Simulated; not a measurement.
# What other settings do to the phonons of SiGe (model cell, started as CsCl type)

Which inputs matter for the phonons of SiGe (model cell, started as CsCl type), and which break the run?

Program: an electronic-structure code. Level of theory: DFT LDA, scalar-relativistic, plane waves, PAW. Results are calculated unless marked as measured.

The structure was built from a prototype and need not be the compound's stable phase.

## Step 1: Starting point

Symmetry: Pm-3m, No. 221, cubic system. The conventional cell has a = 3.184 Å, b = 3.184 Å, c = 3.184 Å, α = 90.00°, β = 90.00°, γ = 90.00°. Ge has 8 Si at 2.76 Å nearest. Nearest to Si lie 8 Ge at 2.76 Å. Farther neighbours are not listed.

Coordinates:

```cif
data_structure
_symmetry_space_group_name_H-M 'P 1'
_symmetry_Int_Tables_number 1
_cell_length_a 3.1840
_cell_length_b 3.1840
_cell_length_c 3.1840
_cell_angle_alpha 90.000
_cell_angle_beta 90.000
_cell_angle_gamma 90.000
_cell_volume 32.28
loop_
_atom_site_label
_atom_site_type_symbol
_atom_site_fract_x
_atom_site_fract_y
_atom_site_fract_z
_atom_site_occupancy
Ge1 Ge 0.00000 0.00000 0.00000 1
Si2 Si 0.50000 0.50000 0.50000 1
```

## Step 2: Modes at Γ

The cell comes from relaxations at this level that are not shown. The zone centre comes first: it holds the modes that light can see, as far as symmetry allows. No field response is asked, since the mesh shows no gap.

input.yaml reads:

```yaml
crystal:
  lattice:
    - [3.1839675854, 0.0, 0.0]
    - [0.0, 3.1839675854, 0.0]
    - [0.0, 0.0, 3.1839675854]
  atoms:
    - { symbol: Ge, position: [0.0, 0.0, 0.0] }
    - { symbol: Si, position: [0.5, 0.5, 0.5] }
kpoints:
  mp_grid: { grid: [12, 12, 12] }
hamiltonian:
  xc: lda
scf:
  occupations: { method: methfessel_paxton, width: 0.15 }
output:
  eigenvalues: true
phonons:
  method: dfpt
```

Run with:

```
$ dft run input.yaml --threads 4 --pin off --max-ram 7168MiB --backend cpu --events-out ev --progress --plain --runs-dir out
```

Numbers of over 12 decimals in the logs are rounded to 6 here.

Log:

```text
Engine: dft, aarch64-unknown-linux-gnu
Pseudopotentials: kind: paw
Pseudopotential: Ge, paw, valence charge 14, recommended cutoff 420 eV (normal), Ge.paw
Pseudopotential: Si, paw, valence charge 4, recommended cutoff 420 eV (normal), Si.paw
Functional definition: SPW92
  exchange = slater_x
  correlation = pw_c
Crystal: 2 atoms, lattice volume = 32.278 Å³
Basis set: ecut = 420 eV, 619 PW (Γ), exchange–correlation on 48×48×48 points (8 copies of the dense FFT grid, shifted against one another)
Bands: 13, of which v1, the nominal top of the filled ones, is band 9 counted from 1 (8 counted from 0)
Symmetry: 48 space group operations
k-points: 196 of 1728 (irreducible under 8 space group operations, time reversal used)
Non-local potential: Ge, projectors of the file, l = 0: 2, l = 1: 2, l = 2: 3, l = 3: 1
Non-local potential: Si, projectors of the file, l = 0: 2, l = 1: 2, l = 2: 2
PAW form: soft (Blöchl's): semilocal exchange-correlation on the pseudo side does not see the compensation charge
PAW frozen core: Ge, regenerated for the run's functional, and the local potential with it (the file was generated under x = pbe(κ = 0.804, μ = 0.219515), c = pbe(β = 0.066725))
PAW frozen core: Si, regenerated for the run's functional, and the local potential with it (the file was generated under x = pbe(κ = 0.804, μ = 0.219515), c = pbe(β = 0.066725))
PAW one-centre angular grid: Ge, 590 points (default); XC on 64 Gauss nodes
PAW one-centre angular grid: Si, 110 points (default); XC on 64 Gauss nodes
Initial density: superposition of atomic densities (neutral atoms: chi_scale 0, normalization atom), corrected by the library's trained network
Initial wavefunctions: pseudopotential atomic-orbital guess
Functional: x = slater, c = lda
SCF iter   1: F=—  HF=-4823.506315 eV  |F-HF|=—  |Δ(HF+E_count)|=         —  Δρ=4.79e-3  dr2=5.89e-3  ethr=1.77e-3  ⟨swp⟩=5.2  Hψ=30904  notcnv=0  defer=23
automatic band count: the SCF goes on with 17 bands, as 13 were too few: the levels above may hold too much charge
preconditioner: auto → none  [metal: Δε(μ)=0.032 eV  Ē_g=24.294 eV  σ=0.150 eV  W_gap=0.18  n_scr=6 (ndim 8)  ℏωp=27.7 eV  f_vac=0.000  D(μ)=0.51/eV (n_scr^D=0)  sad-step TF]
SCF iter   2: F=—  HF=-4823.504386 eV  |F-HF|=—  |Δ(HF+E_count)|=   1.93e-3  S|Δr|=    0.00e0  Δρ=2.86e-3  dr2=2.23e-3  ethr=3.27e-5  ⟨swp⟩=1.0  Hψ=4901  notcnv=0  defer=23
SCF iter   3: F=—  HF=-4823.503476 eV  |F-HF|=—  |Δ(HF+E_count)|=   9.10e-4  S|Δr|=    0.00e0  Δρ=5.04e-4  dr2=6.04e-5  ethr=1.24e-5  ⟨swp⟩=2.2  Hψ=4627  notcnv=0  defer=23
SCF iter   4: F=—  HF=-4823.503449 eV  |F-HF|=—  |Δ(HF+E_count)|=   2.78e-5  S|Δr|=    0.00e0  Δρ=2.68e-4  dr2=2.52e-5  ethr=3.36e-7  ⟨swp⟩=2.0  Hψ=4572  notcnv=0  defer=23
SCF iter   5: F=—  HF=-4823.503425 eV  |F-HF|=—  |Δ(HF+E_count)|=   2.37e-5  S|Δr|=    0.00e0  Δρ=5.43e-5  dr2=5.39e-7  ethr=1.40e-7  ⟨swp⟩=2.0  Hψ=4522  notcnv=0  defer=23
SCF iter   6: F=—  HF=-4823.503424 eV  |F-HF|=—  |Δ(HF+E_count)|=   8.01e-7  S|Δr|=    0.00e0  Δρ=8.86e-6  dr2=3.08e-8  ethr=2.99e-9  ⟨swp⟩=2.1  Hψ=4326  notcnv=0  defer=23
SCF iter   7: F=—  HF=-4823.503424 eV  |F-HF|=—  |Δ(HF+E_count)|=   1.36e-8  S|Δr|=    0.00e0  Δρ=4.07e-6  dr2=3.09e-9  ethr=1.71e-10  ⟨swp⟩=2.0  Hψ=4469  notcnv=0  defer=23
SCF iter   8: F=-4823.503424 eV  HF=-4823.503424 eV  |F-HF|=1.46e-11  |Δ(HF+E_count)|=   2.33e-9  S|Δr|=    0.00e0  Δρ=1.93e-7  dr2=4.92e-12  ethr=1.00e-12  ⟨swp⟩=7.5  Hψ=18128  notcnv=0
the search or the solves at the SCF's close seem to have found levels that the self-consistency loop had missed (the run counts 2). By its estimate they hold under 1e-12 electrons; where the run keeps them, the occupations were computed again with them
SCF 1 converged in 8 iterations: F = -4823.503424 eV  dr2 = 4.92e-12
  greatest PAW one-centre occupation: 0.998 electrons in one spin orbital (limit 2), on the Ge atom at site 0 (counted from 0), in its partial waves of l = 2
DFPT response loops at Γ: preconditioner auto → Kerker (q_TF=auto, 2.475 Å⁻¹) (partly filled bands, converged f_vac=0.000); β = 1.00, the filter's whole step (`scf.mixing.beta` (0.50) is not read by the response loops under this deck's `scf.mixing.preconditioner`; to damp them name `kerker` or `kerker_dos`, under which they read `scf.mixing.beta`, and type it under 1.00, their step now; both keys bind the ground state too); Broyden in place of MSR1
SCF converged after 8 iterations
Stability not checked: this state was not tested for a lower state beside it, because cold or Methfessel-Paxton smearing, or corrected tetrahedra, fill the levels in a way that the test cannot read (fill_not_monotonic; see scf.lower_state_search)
Free energy (F): -4823.503424 eV
Harris-Foulkes:  -4823.503424 eV  (|F-HF|=1.46e-11)
Internal energy: -4823.504033 eV  (E = F + TS)
E sigma→0 (E₀):  -4823.503576 eV
Entropy (-TS):   0.000608 eV (0.304 meV/atom)
Fermi energy:    11.058484 eV
--- Per-component energies (eV) ---
  E_band       = -91.644158
  E_kinetic    = 152.278399
  E_local      = -2348.269574  (includes V_loc(G=0)·N_el)
  E_nonlocal   = 445.940293
  E_hartree    = 1043.105004
  E_xc         = -131.483118
  E_vxc        = -114.005004  (∫ρ·V_xc dr)
  E_paw        = -2423.795257  (= ΣΔE_a)
  E_vpaw       = -313.798384  (= ΣTr[D̂ρ^β])
  E_aug_tail   = 0.000229  (compensation charges beyond the density's cutoff)
  E_ewald      = -1563.272666
  E_core_change = 1.992657  (= ΣΔE_core)
  E_smearing   = 0.000608  (= −TS)
  E_closure    = -0.000000  (closes the sum)
  Σ components = -4823.503424   (vs F -4823.503424, Δ=0.00e0)
--- Band table (eV; the first three rows and the last of 196) ---
  k-point 0: bands = [... 5 lower, -2.8371, 10.3466, 10.5772, 10.5772, 10.5772, 14.5644, 14.5644, 21.4911, ... 4 higher]
  k-point 1: bands = [... 5 lower, -2.7362, 8.8680, 10.6763, 10.6763, 11.3813, 14.6580, 15.4980, 20.8810, ... 4 higher]
  k-point 2: bands = [... 5 lower, -2.4335, 7.0440, 10.9728, 10.9728, 11.8929, 14.9376, 17.5796, 19.5664, ... 4 higher]
  k-point 195: bands = [... 5 lower, 5.7351, 7.0223, 8.5436, 8.5436, 8.5436, 8.9320, 8.9320, 8.9320, ... 4 higher]
--- Phonons (Γ-DFPT): 2 representative perturbations + reference, on 196 of 1728 k-points (Σ response iterations 7) ---
  k mesh reduced under 8 symmetry operations, with k and −k counted as one. Each operation leaves every solved perturbation unchanged. A smaller set is not used because it would not reduce the number of displacements times k-points to solve
  ASR residual: 2.873e-5 → 0.000e0 eV/Å²; symmetrization residual: 6.833e-6 eV/Å²
  ASR residual per site (eV/Å²): 2.87e-5 1.32e-5
  Γ frequencies (cm⁻¹): 0.00 0.00 0.00 174.79 174.79 174.79
  non-analytic LO–TO correction: not included (Born effective charges unavailable; polar crystals: no LO–TO splitting at Γ)
```

Wall time 6.5 s (4 threads of Arm Neoverse V2, shared host); peak memory 0.56 GiB.

This step gave:

| Item | Value |
| --- | --- |
| volume per atom | 16.14 Å³ |
| gap on the k-mesh | 0 eV |
| sum-rule residual before enforcement | 2.87e-5 eV/Å² |
| point group | m-3m |
| highest optical mode at the zone centre (no LO-TO term) | 174.8 cm⁻¹ |
| lowest optical zone-centre mode | 174.8 cm⁻¹ |

Patterns of degenerate modes are one choice out of their space. The modes at Γ (shares of kinetic energy by element, %):

```tsv
mode	frequency (cm⁻¹)	symmetry	Ge %	Si %
1	0.0	acoustic	72	28
2	0.0	acoustic	72	28
3	0.0	acoustic	72	28
4	174.8	T1u	28	72
5	174.8	T1u	28	72
6	174.8	T1u	28	72
```

Displacements in mode 6 (174.8 cm⁻¹), the largest set to 1:
```
Ge1  0.00  0.00 -0.39
Si2  0.00  0.00  1.00
```

Before it was imposed, the acoustic sum rule was missed by 2.9e-5 eV/Å². Small misses are needed for a sound result but don't prove that mesh and cutoff are converged. The lowest optical mode is real, 175 cm⁻¹.

## Step 3: The dispersion

Stability and thermal properties need the whole zone. Linear response on a 4×4×4 q mesh gives force constants as far as a supercell of that size would.

Changes to input.yaml since step 2:

```diff
@@ -18 +18,8 @@
   method: dfpt
+  qmesh: [4, 4, 4]
+  temperatures: { t_max: 1000, t_step: 50 }
+  qpath:
+    path:
+      - [[0.0, 0.0, 0.0], [0.0, 0.5, 0.0], [0.5, 0.5, 0.0], [0.0, 0.0, 0.0], [0.5, 0.5, 0.5], [0.0, 0.5, 0.0]]
+      - [[0.5, 0.5, 0.5], [0.5, 0.5, 0.0]]
+    npoints: 10
```

Log:

```text
[...]
Crystal: 2 atoms, lattice volume = 32.278 Å³
Basis set: ecut = 420 eV, 619 PW (Γ), exchange–correlation on 48×48×48 points (8 copies of the dense FFT grid, shifted against one another)
Bands: 13, of which v1, the nominal top of the filled ones, is band 9 counted from 1 (8 counted from 0)
Symmetry: 48 space group operations
k-points: 84 of 1728
[...]
SCF iter   1: F=—  HF=-4823.506319 eV  |F-HF|=—  |Δ(HF+E_count)|=         —  Δρ=4.80e-3  dr2=5.91e-3  ethr=1.77e-3  ⟨swp⟩=5.2  Hψ=13289  notcnv=0  defer=11
[...]
SCF iter   8: F=-4823.503424 eV  HF=-4823.503424 eV  |F-HF|=6.37e-12  |Δ(HF+E_count)|=   1.65e-9  S|Δr|=    0.00e0  Δρ=1.52e-7  dr2=3.91e-12  ethr=1.00e-12  ⟨swp⟩=7.7  Hψ=7739  notcnv=0
[...]
SCF 1 converged in 8 iterations: F = -4823.503424 eV  dr2 = 3.91e-12
[...]
iter 1 solved again at ethr=9.17e-8 eV; its pass at ethr=3.10e-3 eV (dr2=1.65e-5 eV) is discarded
SCF iter   1: F=—  HF=-4823.503425 eV  |F-HF|=—  |Δ(HF+E_count)|=         —  Δρ=5.20e-7  dr2=3.58e-11  ethr=9.17e-8  ⟨swp⟩=2.8  Hψ=8553  notcnv=0
eigensolver tolerance schedule: the retry pair's looser diagonalisation over-reported the residual by 460999.44 of it (diagonalisation noise at an unbounded share of the residual, at the tolerance the schedule requests for it); recorded, not acted on — ethr = c·dr2/N_el stays at c = 1.0e-1
[...]
SCF iter   2: F=—  HF=-4823.503424 eV  |F-HF|=—  |Δ(HF+E_count)|=   6.47e-7  S|Δr|=    0.00e0  Δρ=5.45e-7  dr2=3.28e-11  ethr=1.00e-12  ⟨swp⟩=3.0  Hψ=2614  notcnv=0
[...]
SCF iter   4: F=-4823.503424 eV  HF=-4823.503424 eV  |F-HF|=8.19e-12  |Δ(HF+E_count)|=  9.09e-12  S|Δr|=    0.00e0  Δρ=1.74e-7  dr2=3.32e-12  ethr=1.00e-12  ⟨swp⟩=2.2  Hψ=2264  notcnv=0
SCF 2 converged in 4 iterations: F = -4823.503424 eV  dr2 = 3.32e-12
phonons: the bands overlap, so this run is a metal and interpolates without the dipole-dipole term. If the crystal is really an insulator or semiconductor, its LO-TO splitting is missing
NSCF: frozen V_eff on 84 k-points
[...]
DFPT response loops at q = (0, 0, 0) (fractional): preconditioner auto → Kerker (q_TF=auto, 2.475 Å⁻¹) (partly filled bands, converged f_vac=0.000); β = 1.00, the filter's whole step (`scf.mixing.beta` (0.50) is not read by the response loops under this deck's `scf.mixing.preconditioner`; to damp them name `kerker` or `kerker_dos`, under which they read `scf.mixing.beta`, and type it under 1.00, their step now; both keys bind the ground state too); Broyden in place of MSR1
[...]
SCF converged after 8 iterations
[...]
Free energy (F): -4823.503424 eV
[...]
Internal energy: -4823.504033 eV  (E = F + TS)
E sigma→0 (E₀):  -4823.503576 eV
Entropy (-TS):   0.000608 eV (0.304 meV/atom)
Fermi energy:    11.058484 eV
[...]
--- Band table (eV; the first three rows and the last of 84) ---
  k-point 0: bands = [... 5 lower, -2.8371, 10.3466, 10.5772, 10.5772, 10.5772, 14.5644, 14.5644, 21.4911, ... 4 higher]
  k-point 1: bands = [... 5 lower, -2.7362, 8.8680, 10.6763, 10.6763, 11.3813, 14.6580, 15.4980, 20.8810, ... 4 higher]
  k-point 2: bands = [... 5 lower, -2.4335, 7.0440, 10.9728, 10.9728, 11.8929, 14.9376, 17.5796, 19.5664, ... 4 higher]
  k-point 83: bands = [... 5 lower, 5.7351, 7.0223, 8.5436, 8.5436, 8.5436, 8.9320, 8.9320, 8.9320, ... 4 higher]
--- Phonons (Γ-DFPT): 2 representative perturbations + reference (Σ response iterations 7) ---
  ASR residual: 3.334e-5 → 0.000e0 eV/Å²; symmetrization residual: 6.745e-6 eV/Å²
  ASR residual per site (eV/Å²): 1.13e-5 3.33e-5
  Γ frequencies (cm⁻¹): 0.00 0.00 0.00 174.79 174.79 174.79
--- Phonons (arbitrary-q DFPT): 10 irreducible q on the 4×4×4 mesh ---
  q = [0.0000, 0.0000, 0.0000] (star 1, of the zone-centre solve; hermiticity 5.93e-6, symmetrization 7.99e-12): -0.00 0.00 0.00 174.79 174.79 174.79
  q = [0.0000, 0.0000, 0.2500] (star 6, 4 solved perturbations in 1848 linear systems a pass and spin channel, the states on 588 of 1728 k-point pairs; hermiticity 2.19e-6, symmetrization 1.59e-12): 44.52 44.52 94.27 133.12 133.12 142.61
[...]
q = [0.0000, 0.2500, -0.5000] (star 12, 6 solved perturbations on 588 of 1728 k-point pairs; hermiticity 5.49e-7, symmetrization 6.83e-14): 38.04 47.23 65.93 81.93 180.55 182.56
[...]
sum rule: each row above includes the acoustic sum rule's correction from the zone centre's row sums; it moved no ω² by more than (0.57 cm⁻¹)²
  mesh force constants: q→R imaginary residual 3.47e-18; ASR residual 3.334e-5 → 0.000e0 eV/Å²; symmetrization residual 2.442e-15 eV/Å²
  interpolated dispersion: 62 rows × 6 modes
  density of states and harmonic sums: on the 20×20×20 q-mesh, interpolated from the force constants of a 4×4×4 supercell (no non-analytic term)
  largest difference from the sums on the solved wave vectors: F 6.08e-3 eV, S 1.20e-5 and C_V 5.94e-6 eV/K
  zero-point energy: 0.036837 eV/cell   skipped modes (ω ≤ 0): 198, of them read as no rigid motion or as one in doubt: 195 (7.093e-1 modes/cell left out, lowest -96.37 cm⁻¹)   left out of the sums: 1.18e-1 of the cell's modes: C_V's classical limit lies that fraction below 3 k_B per atom; for a crystal, a wire or a layer, F and S can be off by more, and a phonons.interpolated_qmesh denser along its periods is the remedy for the sampling
```

Elapsed: 2.6 min, on 4 threads; peak memory 1.4 GiB.

Numbers from this step:

```
sum-rule residual before enforcement                    : 3.33e-5 eV/Å²
lowest frequency on the path                            : -96.37 cm⁻¹
highest frequency on the path or at a solved wavevector : 195.3 cm⁻¹
lowest mode on the q mesh (acoustic modes at Γ apart)   : -91.55 cm⁻¹
```

Frequencies (cm⁻¹) solved at each irreducible wavevector; negative means imaginary. Frequencies by wavevector, by row:

```tsv
q in reciprocal lattice units	star	mode 1	mode 2	mode 3	mode 4	mode 5	mode 6
0 0 0	1	0	0	0	174.8	174.8	174.8
0 0 0.25	6	44.5	44.5	94.3	133.1	133.1	142.6
0 0 -0.5	3	66.2	66.2	117.6	129.1	129.1	134.3
0 0.25 0.25	12	18.5	48.6	80.2	127.9	162.5	185.3
0 0.25 -0.5	12	38	47.2	65.9	81.9	180.6	182.6
0 -0.5 -0.5	3	-65	-61.3	16.4	16.4	167.8	167.8
0.25 0.25 0.25	8	-91.5	60.1	60.1	147.8	147.8	152.5
0.25 0.25 -0.5	12	-28.3	-25.8	101.5	140.1	164.1	176.9
0.25 -0.5 -0.5	6	65.3	77	84.6	84.6	187.6	187.6
-0.5 -0.5 -0.5	1	141.9	141.9	141.9	194.8	194.8	194.8
```

Symmetry leaves 10 wavevectors to solve. The lowest mode among them, the acoustic zeros apart, lies at q = (0.25, 0.25, 0.25) and is imaginary, 91.5i cm⁻¹, so the energy falls along it. Between them the interpolated path dips to 96i cm⁻¹.

## Step 4: Test: SCF threshold 1e-05 eV

The change under test: SCF threshold 1e-05 eV. Left out, the threshold of a response run is 1e-10 eV or tighter, since second derivatives need a tighter ground state than energies do; the typed value is looser. Against the base run the input also has a 2×2×2 q mesh and a cap on SCF iterations.

Changes to input.yaml since step 3:

```diff
@@ -14,2 +14,4 @@
   occupations: { method: methfessel_paxton, width: 0.15 }
+  max_iter: 80
+  convergence: { dr2_threshold: 1.0e-05 }
 output:
@@ -18,3 +20,3 @@
   method: dfpt
-  qmesh: [4, 4, 4]
+  qmesh: [2, 2, 2]
   temperatures: { t_max: 1000, t_step: 50 }
```

Log:

```text
[...]
Crystal: 2 atoms, lattice volume = 32.278 Å³
Basis set: ecut = 420 eV, 619 PW (Γ), exchange–correlation on 48×48×48 points (8 copies of the dense FFT grid, shifted against one another)
Bands: 13, of which v1, the nominal top of the filled ones, is band 9 counted from 1 (8 counted from 0)
Symmetry: 48 space group operations
k-points: 84 of 1728
[...]
SCF iter   1: F=—  HF=-4823.506319 eV  |F-HF|=—  |Δ(HF+E_count)|=         —  Δρ=4.80e-3  dr2=5.91e-3  ethr=1.77e-3  ⟨swp⟩=5.2  Hψ=13289  notcnv=0  defer=11
[...]
SCF iter   5: F=-4823.503423 eV  HF=-4823.503425 eV  |F-HF|=2.40e-6  |Δ(HF+E_count)|=   3.86e-5  S|Δr|=    0.00e0  Δρ=6.09e-5  dr2=7.41e-7  ethr=5.56e-8  ⟨swp⟩=8.4  Hψ=9333  notcnv=0
SCF 1 converged in 5 iterations: F = -4823.503423 eV  dr2 = 7.41e-7
[...]
SCF iter   2: F=-4823.503424 eV  HF=-4823.503424 eV  |F-HF|=9.30e-8  |Δ(HF+E_count)|=   9.77e-7  S|Δr|=    0.00e0  Δρ=1.17e-5  dr2=6.22e-8  ethr=4.13e-9  ⟨swp⟩=3.9  Hψ=3758  notcnv=0
SCF 2 converged in 2 iterations: F = -4823.503424 eV  dr2 = 6.22e-8
[...]
SCF converged after 5 iterations
[...]
Free energy (F): -4823.503423 eV
[...]
Internal energy: -4823.504031 eV  (E = F + TS)
E sigma→0 (E₀):  -4823.503575 eV
Entropy (-TS):   0.000608 eV (0.304 meV/atom)
Fermi energy:    11.058635 eV
[...]
--- Band table (eV; the first three rows and the last of 84) ---
  k-point 0: bands = [... 5 lower, -2.8369, 10.3471, 10.5774, 10.5774, 10.5774, 14.5644, 14.5644, 21.4915, ... 4 higher]
  k-point 1: bands = [... 5 lower, -2.7360, 8.8683, 10.6765, 10.6765, 11.3817, 14.6580, 15.4980, 20.8813, ... 4 higher]
  k-point 2: bands = [... 5 lower, -2.4333, 7.0442, 10.9730, 10.9730, 11.8932, 14.9376, 17.5797, 19.5667, ... 4 higher]
  k-point 83: bands = [... 5 lower, 5.7358, 7.0224, 8.5438, 8.5438, 8.5438, 8.9321, 8.9321, 8.9321, ... 4 higher]
[...]
ASR residual: 2.502e-2 → 0.000e0 eV/Å²; symmetrization residual: 1.995e-7 eV/Å²
  ASR residual per site (eV/Å²): 2.50e-2 1.32e-2
  Γ frequencies (cm⁻¹): 0.00 0.00 0.00 174.78 174.78 174.78
--- Phonons (arbitrary-q DFPT): 4 irreducible q on the 2×2×2 mesh ---
[...]
interpolated dispersion: 62 rows × 6 modes
[...]
```

Wall time 30 s (4 threads); peak memory 0.72 GiB.

Numbers from this step:

* sum-rule residual before enforcement: 0.02502 eV/Å²
* lowest frequency on the path: -65.02 cm⁻¹
* highest frequency on the path or at a solved wavevector: 194.8 cm⁻¹
* lowest mode on the q mesh (acoustic modes at Γ apart): -65.02 cm⁻¹

Frequencies (cm⁻¹) solved at each irreducible wavevector; negative means imaginary. Frequencies by wavevector, by row:

```tsv
q in reciprocal lattice units	star	mode 1	mode 2	mode 3	mode 4	mode 5	mode 6
0 0 0	1	0	0	0	174.8	174.8	174.8
0 0 -0.5	3	66.2	66.2	117.6	129.1	129.1	134.3
0 -0.5 -0.5	3	-65	-61.2	16.4	16.4	167.8	167.8
-0.5 -0.5 -0.5	1	141.9	141.9	141.9	194.8	194.8	194.8
```

Patterns of degenerate modes are one choice out of their space. Modes at Γ, with each element's share of the kinetic energy:

```tsv
mode	frequency (cm⁻¹)	symmetry	Ge %	Si %
1	0.0	acoustic	72	28
2	0.0	acoustic	72	28
3	0.0	acoustic	72	28
4	174.8	T1u	28	72
5	174.8	T1u	28	72
6	174.8	T1u	28	72
```

With SCF threshold 1e-05 eV the modes at Γ move by less than 0.1 cm⁻¹.

[end of part 1 of 2]

[Logs are printed without paths, hosts, clocks, repeated set-up lines and the standing remarks that a program may print on its own settings, such as how far it seeks lower states.]

[Hosts, paths, dates, database ids (printed as entryN), source tags and the programs' standing remarks are cut or masked in the printed files.]
